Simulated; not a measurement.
# Calculated records

```json
{"subject": "Work function of K(100): what the settings cost and change", "lattice_ang": [[5.23, 0.0, 0.0], [0.0, 5.23, 0.0], [0.0, 0.0, 33.69]], "atoms": [["K", 0.0, 0.0, 0.2671], ["K", 0.5, 0.5, 0.3448], ["K", 0.0, 0.0, 0.4224], ["K", 0.5, 0.5, 0.5], ["K", 0.0, 0.0, 0.5776], ["K", 0.5, 0.5, 0.6552], ["K", 0.0, 0.0, 0.7329]], "method": "plane-wave DFT, PBE, built-in PAW (and 7 further levels or steps)", "program": "unnamed code", "settings_of_one_run": "metal K, face 100, setting PBE, built-in PAW (420 eV)", "cost": "10 runs, 20 min in all on 2 threads of Arm Neoverse N1, shared host (the runs of this entry)", "notes": "The program’s warnings: xc potential rough in thin density. The ladder’s slabs use the tabulated experimental lattice constant (two decimals; a low-temperature value for the alkali metals).", "results": {"work_function_pbe_dft_paw_420_ev": "2.254 eV", "work_function_lda_dft_paw_420_ev": "2.374 eV", "work_function_rpbe_dft_paw_420_ev": "2.187 eV", "work_function_r2scan_dft_paw_500_ev": "2.232 eV", "work_function_lda_norm_conserving_980_ev": "2.374 eV", "work_function_pbe_all_layers_relaxed": "2.254 eV"}}
```

[Logs are printed without paths, hosts, clocks, repeated set-up lines and the standing remarks that a program may print on its own settings, such as how far it seeks lower states.]

[Hosts, paths, dates, database ids (printed as entryN), source tags and the programs' standing remarks are cut or masked in the printed files.]

[Maps of the electrostatic potential energy from the program leave out the sawtooth potential of an applied field or a dipole correction, so their vacuum need not be flat; planar profiles and work functions include it.]
